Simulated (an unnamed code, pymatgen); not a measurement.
# Powder patterns of MgFe2Sn2 with pymatgen

Wanted: positions, intensities and indices of the lines of MgFe2Sn2. The structure is made up (other elements in a known structure type) and was relaxed with DFT (PBEsol) in that symmetry; it need not be stable.

Library: pymatgen 2026.9.24; kinematic powder X-ray diffraction, neutral independent atoms without anomalous dispersion, Lorentz-polarisation factor of an unpolarised beam without monochromator.

## Run 1: X-rays of λ = 0.2066 Å

Contents of run.py:

```python
from pymatgen.analysis.diffraction.xrd import ATOMIC_SCATTERING_PARAMS, XRDCalculator
from pymatgen.core import Lattice, Structure

# the library's third Sn coefficient (2.118) makes f(Sn) 14 % too large; refitted to Waasmaier-Kirfel values
ATOMIC_SCATTERING_PARAMS["Sn"][2][0] = 2.78
s = Structure.from_spacegroup(
    "I4/mmm", Lattice.tetragonal(3.78399, 12.83991),
    ["Sn", "Fe", "Mg"],
    [[0.5, 0.5, 0.11274],
     [0.5, 0, 0.25],
     [0, 0, 0]], tol=1e-3)
print(s.composition.formula, "|", len(s), "sites | density %.3f g/cm^3" % s.density)
calc = XRDCalculator(wavelength=0.2066)
pat = calc.get_pattern(s, two_theta_range=(2, 10))
print("2theta      d       I   hkl x multiplicity")
for tt, d, i, hkls in zip(pat.x, pat.d_hkls, pat.y, pat.hkls):
    if i >= 1:
        print("%7.3f %7.4f %7.2f  " % (tt, d, i) + " ".join("(" + " ".join(map(str, h["hkl"])) + ")x%d" % h["multiplicity"] for h in hkls))
```

```console
$ python run.py
```

```text
Mg2 Fe4 Sn4 | 10 sites | density 6.745 g/cm^3
2theta      d       I   hkl x multiplicity
  3.262  3.6297  100.00  (1 0 1)x8
  3.688  3.2100    5.10  (0 0 4)x2
  4.176  2.8349   52.35  (1 0 3)x8
  4.425  2.6757   20.81  (1 1 0)x4
  4.794  2.4698   52.55  (1 1 2)x8
  5.534  2.1400   10.76  (0 0 6)x2
  5.573  2.1249   64.79  (1 0 5)x8
  5.762  2.0553   99.79  (1 1 4)x8
  6.260  1.8920   56.51  (2 0 0)x4
  6.526  1.8148    1.99  (2 0 2)x8
  7.060  1.6777   26.85  (2 1 1)x16
  7.267  1.6299    3.89  (2 0 4)x8
  7.380  1.6050   13.61  (0 0 8)x2
  7.527  1.5737   20.97  (2 1 3)x16
  8.359  1.4174   12.60  (2 0 6)x8
  8.385  1.4130   39.99  (2 1 5)x16
  8.609  1.3764    3.58  (1 1 8)x8
  8.857  1.3378   19.84  (2 2 0)x4
  8.876  1.3349   12.65  (1 0 9)x8
  9.441  1.2553    5.66  (3 0 1)x8
  9.597  1.2349    1.88  (2 2 4)x8
  9.683  1.2239   23.17  (2 0 8)x8
  9.796  1.2099    4.65  (3 0 3)x8
  9.905  1.1966    4.70  (3 1 0)x8
```

Time and hardware: 1.5 s on 4 threads of Arm Neoverse V1, on a shared host, peak memory 0.16 GiB.

24 lines are printed; the strongest is 101 at 3.26° (d = 3.630 Å).

## Run 2: X-rays of λ = 0.2066 Å

Changes to run.py:

```diff
@@ -8 +8 @@
-    ["Sn", "Fe", "Mg"],
+    ["Sn", {"Fe": 0.9, "Mn": 0.1}, "Mg"],
```

```console
$ python run.py
```

```text
Mg2 Mn0.4 Fe3.6 Sn4 | 10 sites | density 6.742 g/cm^3
2theta      d       I   hkl x multiplicity
  3.262  3.6297  100.00  (1 0 1)x8
  3.688  3.2100    5.17  (0 0 4)x2
  4.176  2.8349   52.35  (1 0 3)x8
  4.425  2.6757   20.98  (1 1 0)x4
  4.794  2.4698   52.19  (1 1 2)x8
  5.534  2.1400   10.69  (0 0 6)x2
  5.573  2.1249   64.79  (1 0 5)x8
  5.762  2.0553   99.40  (1 1 4)x8
  6.260  1.8920   56.32  (2 0 0)x4
  6.526  1.8148    1.94  (2 0 2)x8
  7.060  1.6777   26.85  (2 1 1)x16
  7.267  1.6299    3.95  (2 0 4)x8
  7.380  1.6050   13.56  (0 0 8)x2
  7.527  1.5737   20.97  (2 1 3)x16
  8.359  1.4174   12.52  (2 0 6)x8
  8.385  1.4130   39.99  (2 1 5)x16
  8.609  1.3764    3.62  (1 1 8)x8
  8.857  1.3378   19.77  (2 2 0)x4
  8.876  1.3349   12.65  (1 0 9)x8
  9.441  1.2553    5.66  (3 0 1)x8
  9.597  1.2349    1.91  (2 2 4)x8
  9.683  1.2239   23.08  (2 0 8)x8
  9.796  1.2099    4.65  (3 0 3)x8
  9.905  1.1966    4.74  (3 1 0)x8
```

It took 1.5 s on 4 threads of Arm Neoverse V1 (shared host), peak memory 0.16 GiB.

24 lines are printed; the strongest is 101 at 3.26° (d = 3.630 Å), with Mn in place of Fe, at the fixed cell, x = 0.1.

## Run 3: X-rays of λ = 0.2066 Å

Changes to run.py:

```diff
@@ -8 +8 @@
-    ["Sn", {"Fe": 0.9, "Mn": 0.1}, "Mg"],
+    ["Sn", {"Fe": 0.6, "Mn": 0.4}, "Mg"],
```

```console
$ python run.py
```

```text
Mg2 Mn1.6 Fe2.4 Sn4 | 10 sites | density 6.732 g/cm^3
2theta      d       I   hkl x multiplicity
  3.262  3.6297  100.00  (1 0 1)x8
  3.688  3.2100    5.40  (0 0 4)x2
  4.176  2.8349   52.35  (1 0 3)x8
  4.425  2.6757   21.51  (1 1 0)x4
  4.794  2.4698   51.13  (1 1 2)x8
  5.534  2.1400   10.49  (0 0 6)x2
  5.573  2.1249   64.79  (1 0 5)x8
  5.762  2.0553   98.22  (1 1 4)x8
  6.260  1.8920   55.75  (2 0 0)x4
  6.526  1.8148    1.81  (2 0 2)x8
  7.060  1.6777   26.85  (2 1 1)x16
  7.267  1.6299    4.12  (2 0 4)x8
  7.380  1.6050   13.41  (0 0 8)x2
  7.527  1.5737   20.97  (2 1 3)x16
  8.359  1.4174   12.27  (2 0 6)x8
  8.385  1.4130   39.99  (2 1 5)x16
  8.609  1.3764    3.75  (1 1 8)x8
  8.857  1.3378   19.57  (2 2 0)x4
  8.876  1.3349   12.65  (1 0 9)x8
  9.441  1.2553    5.66  (3 0 1)x8
  9.597  1.2349    1.99  (2 2 4)x8
  9.683  1.2239   22.81  (2 0 8)x8
  9.796  1.2099    4.65  (3 0 3)x8
  9.905  1.1966    4.85  (3 1 0)x8
```

Run time: 1.5 s on 4 threads of Arm Neoverse V1, with other jobs on the host, peak memory 0.16 GiB.

24 lines are printed; the strongest is 101 at 3.26° (d = 3.630 Å), with Mn in place of Fe, at the fixed cell, x = 0.4.

## Run 4: X-rays of λ = 0.2066 Å

Changes to run.py:

```diff
@@ -8 +8 @@
-    ["Sn", {"Fe": 0.6, "Mn": 0.4}, "Mg"],
+    ["Sn", {"Fe": 0.5, "Mn": 0.5}, "Mg"],
```

```console
$ python run.py
```

```text
Mg2 Mn2 Fe2 Sn4 | 10 sites | density 6.729 g/cm^3
2theta      d       I   hkl x multiplicity
  3.262  3.6297  100.00  (1 0 1)x8
  3.688  3.2100    5.48  (0 0 4)x2
  4.176  2.8349   52.35  (1 0 3)x8
  4.425  2.6757   21.69  (1 1 0)x4
  4.794  2.4698   50.78  (1 1 2)x8
  5.534  2.1400   10.42  (0 0 6)x2
  5.573  2.1249   64.79  (1 0 5)x8
  5.762  2.0553   97.83  (1 1 4)x8
  6.260  1.8920   55.57  (2 0 0)x4
  6.526  1.8148    1.76  (2 0 2)x8
  7.060  1.6777   26.85  (2 1 1)x16
  7.267  1.6299    4.18  (2 0 4)x8
  7.380  1.6050   13.35  (0 0 8)x2
  7.527  1.5737   20.97  (2 1 3)x16
  8.359  1.4174   12.19  (2 0 6)x8
  8.385  1.4130   39.99  (2 1 5)x16
  8.609  1.3764    3.80  (1 1 8)x8
  8.857  1.3378   19.51  (2 2 0)x4
  8.876  1.3349   12.65  (1 0 9)x8
  9.441  1.2553    5.66  (3 0 1)x8
  9.597  1.2349    2.02  (2 2 4)x8
  9.683  1.2239   22.72  (2 0 8)x8
  9.796  1.2099    4.65  (3 0 3)x8
  9.905  1.1966    4.89  (3 1 0)x8
```

Time and hardware: 1.5 s on 4 threads of Arm Neoverse V1, with other jobs on the host, peak memory 0.16 GiB.

24 lines are printed; the strongest is 101 at 3.26° (d = 3.630 Å), with Mn in place of Fe, at the fixed cell, x = 0.5.

## Run 5

Contents of sample.cif:

```cif
data_sample
_cell_length_a 3.78399
_cell_length_b 3.78399
_cell_length_c 12.83991
_cell_angle_alpha 90.0000
_cell_angle_beta 90.0000
_cell_angle_gamma 90.0000
_space_group_name_H-M_alt 'I4/mmm'
_space_group_IT_number 139
loop_
_space_group_symop_operation_xyz
  'x,y,z'
  '-x,-y,-z'
  '-y,x,z'
  'y,-x,-z'
  '-x,-y,z'
  'x,y,-z'
  'y,-x,z'
  '-y,x,-z'
  'x,-y,-z'
  '-x,y,z'
  '-y,-x,-z'
  'y,x,z'
  '-x,y,-z'
  'x,-y,z'
  'y,x,-z'
  '-y,-x,z'
  'x+1/2,y+1/2,z+1/2'
  '-x+1/2,-y+1/2,-z+1/2'
  '-y+1/2,x+1/2,z+1/2'
  'y+1/2,-x+1/2,-z+1/2'
  '-x+1/2,-y+1/2,z+1/2'
  'x+1/2,y+1/2,-z+1/2'
  'y+1/2,-x+1/2,z+1/2'
  '-y+1/2,x+1/2,-z+1/2'
  'x+1/2,-y+1/2,-z+1/2'
  '-x+1/2,y+1/2,z+1/2'
  '-y+1/2,-x+1/2,-z+1/2'
  'y+1/2,x+1/2,z+1/2'
  '-x+1/2,y+1/2,-z+1/2'
  'x+1/2,-y+1/2,z+1/2'
  'y+1/2,x+1/2,-z+1/2'
  '-y+1/2,-x+1/2,z+1/2'
loop_
_atom_site_label
_atom_site_type_symbol
_atom_site_fract_x
_atom_site_fract_y
_atom_site_fract_z
_atom_site_occupancy
  Sn1 Sn 0.500000 0.500000 0.11274 1
  Fe1 Fe 0.500000 0.000000 0.250000 1
  Mg1 Mg 0.000000 0.000000 0.000000 1
```

run.py:

```python
from pymatgen.analysis.diffraction.xrd import ATOMIC_SCATTERING_PARAMS, XRDCalculator
from pymatgen.core import Structure

# the library's third Sn coefficient (2.118) makes f(Sn) 14 % too large; refitted to Waasmaier-Kirfel values
ATOMIC_SCATTERING_PARAMS["Sn"][2][0] = 2.78
s = Structure.from_file("sample.cif")
print(s.composition.formula, "|", len(s), "sites | density %.3f g/cm^3" % s.density)
calc = XRDCalculator(wavelength="MoKa1", debye_waller_factors={"Sn": 1.1, "Fe": 1.31, "Mg": 1.65})
pat = calc.get_pattern(s, two_theta_range=(90, 10))
rows = sorted(zip(pat.y, pat.x, pat.d_hkls, pat.hkls), key=lambda r: -r[0])[:25]
print("the strongest lines\n     I   2theta       d  hkl")
for i, tt, d, hkls in rows:
    print("%6.1f %8.3f %7.4f  " % (i, tt, d) + " ".join("(" + " ".join(map(str, h["hkl"])) + ")x%d" % h["multiplicity"] for h in hkls))
```

```console
$ python run.py
```

```text
Mg2 Fe4 Sn4 | 10 sites | density 6.745 g/cm^3
ValueError: not enough values to unpack (expected 3, got 0)
```

Time and hardware: 1.5 s on 4 threads of Arm Neoverse V1, with other jobs on the host, peak memory 0.16 GiB.

What went wrong?

The fault: two-theta limits reversed. The range goes low to high. This output isn't the pattern of the compound under the conditions meant.

**Reading.** The cell of run 1 is tetragonal, I4/mmm. All indices obey h+k+l=2n, so the lattice is body-centred (I). The space group sets no further condition on zones or rows. Absences alone leave I4, I-4, I4/m, I422, I4mm, I-4m2, I-42m and I4/mmm; intensities must choose among them.

[Logs are printed without paths, hosts, clocks, repeated set-up lines and the standing remarks that a program may print on its own settings, such as how far it seeks lower states.]

[A formula made up here can match a known compound.]
